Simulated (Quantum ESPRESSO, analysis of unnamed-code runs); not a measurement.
# Exciting V_B (−1) in BN (P6_3/mmc) with typed occupations (Quantum ESPRESSO), part 2 of 2

Aim: an excitation within one spin channel of V_B in BN (P6_3/mmc) at charge −1. Model: a cell of 96 host atoms with 1 B taken out.

Quantum ESPRESSO 7.5; Quantum ESPRESSO plane-wave DFT, PBEsol, GBRV 1.5 PBEsol potentials; Delta-SCF excited state of a defect supercell.

So far: The structure; Relaxation of the ground state.

### 3. Relaxation with one electron moved

Level of this step: Quantum ESPRESSO plane-wave DFT, PBEsol, GBRV 1.5 PBEsol potentials; Delta-SCF by typed occupations, relaxation of all atoms (Quantum ESPRESSO).

With occupations typed band by band, the forces are those of the excited state. The program orders bands by energy in each iteration, so the occupations follow the order, not the orbital.

One spin-down electron is taken from bands 189 to 190, in equal parts and put into bands 191 to 192, in equal parts; the levels lie 1.47 eV apart.

File pw.in:

```
&CONTROL
  calculation = 'relax'
  prefix = 'pwscf'
  outdir = './tmp'
  pseudo_dir = './pseudo'
  tprnfor = .true.
  disk_io = 'low'
  nstep = 90
  forc_conv_thr = 0.00047
  etot_conv_thr = 0.0001
/
&SYSTEM
  ibrav = 0
  nat = 95
  ntyp = 2
  ecutwfc = 45
  ecutrho = 360
  nbnd = 200
  occupations = 'from_input'
  nspin = 2
  starting_magnetization(1) = 0.1667
  starting_magnetization(2) = 0.1
  tot_charge = -1
  nosym = .true.
/
&ELECTRONS
  conv_thr = 1d-07
  electron_maxstep = 140
  mixing_beta = 0.25
  startingpot = 'file'
  startingwfc = 'file'
/
&IONS
  ion_dynamics = 'bfgs'
/
ATOMIC_SPECIES
B     10.8100 b_pbesol_v1.4.uspp.F.UPF
N     14.0070 n_pbesol_v1.2.uspp.F.UPF
CELL_PARAMETERS angstrom
   7.5120000000    4.3370560000    0.0000000000
  -7.5120000000    4.3370560000    0.0000000000
   0.0000000000    0.0000000000   13.3220000000
ATOMIC_POSITIONS crystal
B     -0.0003537166    0.3336099187    0.1297848930
B      0.1662729631    0.1669445164    0.1297413537
[... 33 atom lines left out ...]
N      0.3259274062    0.4930140800    0.3747153112
[... 16 atom lines left out ...]
B      0.6652061882   -0.0029236866    0.3747471296
[... 22 atom lines left out ...]
B      0.6641066669    0.5008570429    0.3748046327
B      0.8297623233    0.8322770294    0.3748469722
[... 3 atom lines left out ...]
N      0.4994583019    0.8402838417    0.3743223150
N      0.6728986964    0.6665425433    0.3747099167
[... 12 atom lines left out ...]
N      0.8330302443    0.5001547323    0.8748087055
K_POINTS gamma
OCCUPATIONS
1 1 1 1 1 1 1 1 1 1
1 1 1 1 1 1 1 1 1 1
1 1 1 1 1 1 1 1 1 1
1 1 1 1 1 1 1 1 1 1
1 1 1 1 1 1 1 1 1 1
1 1 1 1 1 1 1 1 1 1
1 1 1 1 1 1 1 1 1 1
1 1 1 1 1 1 1 1 1 1
1 1 1 1 1 1 1 1 1 1
1 1 1 1 1 1 1 1 1 1
1 1 1 1 1 1 1 1 1 1
1 1 1 1 1 1 1 1 1 1
1 1 1 1 1 1 1 1 1 1
1 1 1 1 1 1 1 1 1 1
1 1 1 1 1 1 1 1 1 1
1 1 1 1 1 1 1 1 1 1
1 1 1 1 1 1 1 1 1 1
1 1 1 1 1 1 1 1 1 1
1 1 1 1 1 1 1 1 1 1
1 1 0 0 0 0 0 0 0 0

1 1 1 1 1 1 1 1 1 1
1 1 1 1 1 1 1 1 1 1
1 1 1 1 1 1 1 1 1 1
1 1 1 1 1 1 1 1 1 1
1 1 1 1 1 1 1 1 1 1
1 1 1 1 1 1 1 1 1 1
1 1 1 1 1 1 1 1 1 1
1 1 1 1 1 1 1 1 1 1
1 1 1 1 1 1 1 1 1 1
1 1 1 1 1 1 1 1 1 1
1 1 1 1 1 1 1 1 1 1
1 1 1 1 1 1 1 1 1 1
1 1 1 1 1 1 1 1 1 1
1 1 1 1 1 1 1 1 1 1
1 1 1 1 1 1 1 1 1 1
1 1 1 1 1 1 1 1 1 1
1 1 1 1 1 1 1 1 1 1
1 1 1 1 1 1 1 1 1 1
1 1 1 1 1 1 1 1 0.5 0.5
0.5 0.5 0 0 0 0 0 0 0 0
```

Run with:

```console
> OMP_NUM_THREADS=1 mpirun -n 4 pw.x -in pw.in > pw.out
```

The log of the run:

```text
[shortened: banners, details of potentials and solvers, and blank lines are left out]
[banner, memory and clock lines left out]
     gamma-point specific algorithms are used
     one sub-group per band group will be used
     bravais-lattice index     =            0
     lattice parameter (alat)  =      16.3917  a.u.
     unit-cell volume          =    5857.9631 (a.u.)^3
     number of atoms/cell      =           95
     number of atomic types    =            2
     number of electrons       =       382.00
     number of Kohn-Sham states=          200
     kinetic-energy cutoff     =      45.0000  Ry
     charge density cutoff     =     360.0000  Ry
     scf convergence threshold =      1.0E-07
     mixing beta               =       0.2500
     number of iterations used =            8  plain     mixing
     energy convergence thresh.=      1.0E-04
     force convergence thresh. =      4.7E-04
     Exchange-correlation= SLA  PW   PSX  PSC
                           (   1   4  10   8   0   0   0)
     nstep                     =           90
     crystal axes: (cart. coord. in units of alat)
               a(1) = (   0.866025   0.500000   0.000000 )
               a(2) = (  -0.866025   0.500000   0.000000 )
               a(3) = (   0.000000   0.000000   1.535835 )
     PseudoPot. # 1 for B  read from file:
     b_pbesol_v1.4.uspp.F.UPF
     Pseudo is Ultrasoft + core correction, Zval =  3.0
     PseudoPot. # 2 for N  read from file:
     n_pbesol_v1.2.uspp.F.UPF
     Pseudo is Ultrasoft + core correction, Zval =  5.0
     atomic species   valence    mass     pseudopotential
     B                 3.00    10.81000     B ( 1.00)
     N                 5.00    14.00700     N ( 1.00)
     Starting magnetic structure
     atomic species   magnetization
     B               0.167
     N               0.100
     No symmetry found
     site n.     atom                  positions (alat units)
         1        B      tau(   1) = (  -0.2892210   0.1666281   0.1993281  )
[...]
number of k points=     1
                       cart. coord. in units 2pi/alat
        k(    1) = (   0.0000000   0.0000000   0.0000000), wk =   1.0000000
     Dense  grid:   337883 G-vectors     FFT dimensions: ( 100, 100, 160)
     Smooth grid:   119325 G-vectors     FFT dimensions: (  72,  72, 108)
     Occupations read from input
      Spin-up
        1.0000   1.0000   1.0000   1.0000   1.0000   1.0000   1.0000   1.0000
[...]
Spin-down
        1.0000   1.0000   1.0000   1.0000   1.0000   1.0000   1.0000   1.0000
[...]
Generating pointlists ...
     new r_m :   0.0666 (alat units)  1.0917 (a.u.) for type    1
     new r_m :   0.0666 (alat units)  1.0917 (a.u.) for type    2
[...]
-13.6097 -13.2294 -13.2166 -12.3241 -12.0818 -12.0796 -12.0795 -12.0745
[...]
k = 0.0000 0.0000 0.0000 ( 14940 PWs)   bands (ev):
   -13.6096 -13.2289 -13.2150 -12.2432 -12.0816 -12.0795 -12.0793 -12.0744
[...]
highest occupied, lowest unoccupied level (ev):     7.2485    8.4731
!    total energy              =   -1271.08234086 Ry
     estimated scf accuracy    <       0.00000007 Ry
[...]
total magnetization       =     2.00 Bohr mag/cell
     absolute magnetization    =     2.15 Bohr mag/cell
     convergence has been achieved in  12 iterations
     Forces acting on atoms (cartesian axes, Ry/au):
     atom    1 type  1   force =     0.00003853    0.00009164   -0.00054274
[...]
Total force =     0.077944     Total SCF correction =     0.000669
[...]
number of scf cycles    =   1
     number of bfgs steps    =   0
     energy             new  =   -1271.0823408553 Ry
     new trust radius        =       0.0276508098 bohr
[...]
ATOMIC_POSITIONS (crystal)
B               -0.0003467691        0.3336141521        0.1297633342
[...]
Self-consistent Calculation
[...]
k = 0.0000 0.0000 0.0000 ( 14940 PWs)   bands (ev):
[...]
k = 0.0000 0.0000 0.0000 ( 14940 PWs)   bands (ev):
[...]
highest occupied, lowest unoccupied level (ev):     7.1527    8.4724
!    total energy              =   -1271.08535170 Ry
[...]
convergence has been achieved in   8 iterations
     Forces acting on atoms (cartesian axes, Ry/au):
[...]
Total force =     0.003021     Total SCF correction =     0.000025
[...]
number of scf cycles    =   6
     number of bfgs steps    =   5
     energy             old  =   -1271.0853366809 Ry
     energy             new  =   -1271.0853517030 Ry
     CASE: energy            _new < energy            _old
     new trust radius        =       0.0008772920 bohr
[...]
ATOMIC_POSITIONS (crystal)
[...]
Self-consistent Calculation
[...]
k = 0.0000 0.0000 0.0000 ( 14940 PWs)   bands (ev):
   -13.6111 -13.2297 -13.2171 -12.3292 -12.0832 -12.0809 -12.0809 -12.0758
[...]
k = 0.0000 0.0000 0.0000 ( 14940 PWs)   bands (ev):
   -13.6110 -13.2293 -13.2155 -12.2469 -12.0830 -12.0808 -12.0808 -12.0757
[...]
highest occupied, lowest unoccupied level (ev):     7.1514    8.4723
!    total energy              =   -1271.08535558 Ry
[...]
convergence has been achieved in   6 iterations
     Forces acting on atoms (cartesian axes, Ry/au):
     atom    1 type  1   force =     0.00002013    0.00008456   -0.00006129
[...]
Total force =     0.001809     Total SCF correction =     0.000042
[...]
bfgs converged in   7 scf cycles and   6 bfgs steps
[...]
End of BFGS Geometry Optimization
     Final energy             =   -1271.0853555753 Ry
[...]
ATOMIC_POSITIONS (crystal)
B               -0.0003406118        0.3336211402        0.1296920715
```

Hardware: 4 MPI ranks of Arm Neoverse V1, shared host.

Step by step:

```csv
step,energy less that of the first step (eV)
0,0.0000
1,-0.0300
2,-0.0367
3,-0.0391
4,-0.0408
5,-0.0410
6,-0.0410
```

The atoms that moved most (Å):

```csv
atom,dx,dy,dz,length
B6,-0.013,-0.012,0.000,0.018
B29,0.012,-0.013,-0.001,0.018
B76,0.005,0.017,0.000,0.018
B77,0.017,-0.004,0.000,0.018
B53,-0.017,-0.005,0.000,0.018
B30,-0.004,0.017,-0.001,0.018
N10,-0.002,-0.011,0.001,0.011
N34,0.008,0.007,0.000,0.011
```

First to last step the energy falls by 0.041 eV; the largest move, 0.018 Å, is that of B6 and 5 other atoms alike.

### 4. Single points along the line

The straight line between the two minima reduces the change of structure to one coordinate; points past both ends test how harmonic the wells are.

R(λ) = R₀ + λ (R₁ − R₀), centre of mass held: λ = 0 is the minimum of the ground state, λ = 1 that of the excited state. One of the runs, excited state at λ = 0:

Edit pw.in of step 3 so:

```diff
@@ -1,3 +1,3 @@
 &CONTROL
-  calculation = 'relax'
+  calculation = 'scf'
   prefix = 'pwscf'
@@ -7,5 +7,2 @@
   disk_io = 'low'
-  nstep = 90
-  forc_conv_thr = 0.00047
-  etot_conv_thr = 0.0001
 /
@@ -31,5 +28,2 @@
   startingwfc = 'file'
-/
-&IONS
-  ion_dynamics = 'bfgs'
 /
```

The log of the run:

```text
[shortened: banners, details of potentials and solvers, and blank lines are left out]
[banner, memory and clock lines left out]
     gamma-point specific algorithms are used
     one sub-group per band group will be used
     bravais-lattice index     =            0
     lattice parameter (alat)  =      16.3917  a.u.
     unit-cell volume          =    5857.9631 (a.u.)^3
     number of atoms/cell      =           95
     number of atomic types    =            2
     number of electrons       =       382.00
     number of Kohn-Sham states=          200
     kinetic-energy cutoff     =      45.0000  Ry
     charge density cutoff     =     360.0000  Ry
     scf convergence threshold =      1.0E-07
     mixing beta               =       0.2500
     number of iterations used =            8  plain     mixing
     Exchange-correlation= SLA  PW   PSX  PSC
                           (   1   4  10   8   0   0   0)
     crystal axes: (cart. coord. in units of alat)
[...]
total energy              =   -1271.08232207 Ry
     estimated scf accuracy    <       0.05098445 Ry
     total magnetization       =     2.00 Bohr mag/cell
[...]
iteration #  9     ecut=    45.00 Ry     beta= 0.25
[...]
k = 0.0000 0.0000 0.0000 ( 14940 PWs)   bands (ev):
   -13.6098 -13.2294 -13.2166 -12.3243 -12.0819 -12.0797 -12.0795 -12.0746
[...]
k = 0.0000 0.0000 0.0000 ( 14940 PWs)   bands (ev):
   -13.6096 -13.2289 -13.2150 -12.2432 -12.0817 -12.0795 -12.0794 -12.0745
[...]
highest occupied, lowest unoccupied level (ev):     7.2489    8.4731
!    total energy              =   -1271.08234090 Ry
     estimated scf accuracy    <       0.00000005 Ry
[...]
total magnetization       =     2.00 Bohr mag/cell
     absolute magnetization    =     2.15 Bohr mag/cell
     convergence has been achieved in   9 iterations
     Forces acting on atoms (cartesian axes, Ry/au):
     atom    1 type  1   force =     0.00003923    0.00009734   -0.00054381
[...]
Total force =     0.077951     Total SCF correction =     0.000548
```

Hardware: 4 MPI ranks.

Energies over each state's relaxed minimum (eV):

```csv
λ,Q (amu½ Å),excited state,ground state
-0.4,-0.075,0.0812,0.0068
0,0.000,0.0410,0.0000
0.5,0.094,0.0100,0.0110
1,0.188,0.0000,0.0433
1.4,0.263,0.0069,0.0842
```

### 5. Configuration-coordinate diagram

Each curve is fitted by a parabola E = ½ Ω² Q² through its minimum; S = relaxation energy / ħΩ.

ΔQ = 0.188 amu½ Å, ΔR = 0.055 Å, modal mass 11.7 amu.

```csv
state,ħΩ (meV),relaxation energy (eV),S,largest miss (meV)
excited state,98.9,0.041,0.41,0.3
ground state,100.9,0.043,0.43,0.2
```

### 6. Results

| Quantity | Value |
| --- | --- |
| relaxed excitation energy (PBEsol) | 1.45 eV |
| vertical energy up | 1.49 eV |
| vertical energy down | 1.41 eV |
| ΔQ | 0.19 amu½ Å |
| Huang–Rhys factor on the line (ground state) | 0.4 |

**Reading.** The relaxed excitation costs 1.45 eV, with vertical energies of 1.49 eV up and 1.41 eV down. From the minimum of the ground state to that of the excited state the largest moves are about 0.02 Å, by 6 B atoms, 2.5 Å from the defect's centre. The vertical energy up is 0.02 eV above the difference of the two Kohn–Sham levels. Both levels gather near the centre or stand apart from the bands in the table of levels, so this is read as a transition between defect levels. The occupation is shared over close levels; a relaxation onto one of them, such as a Jahn–Teller distortion, wasn't tried, so ΔQ and S leave it out. No dipole was computed. Other multiplets of this configuration, such as singlets, are out of reach. Limits: one start from small random displacements, which can miss a deeper distorted minimum; one cell of 95 atoms at the zone centre, images 8.7 Å apart; that one point can miss the host's band edges, so a level near an edge may be bound by the sampling alone; PBEsol makes the gap too small and tends to spread out bound carriers.

[Logs are printed without paths, hosts, clocks, repeated set-up lines and the standing remarks that a program may print on its own settings, such as how far it seeks lower states.]

[Hosts, paths, dates, database ids (printed as entryN), source tags and the programs' standing remarks are cut or masked in the printed files.]
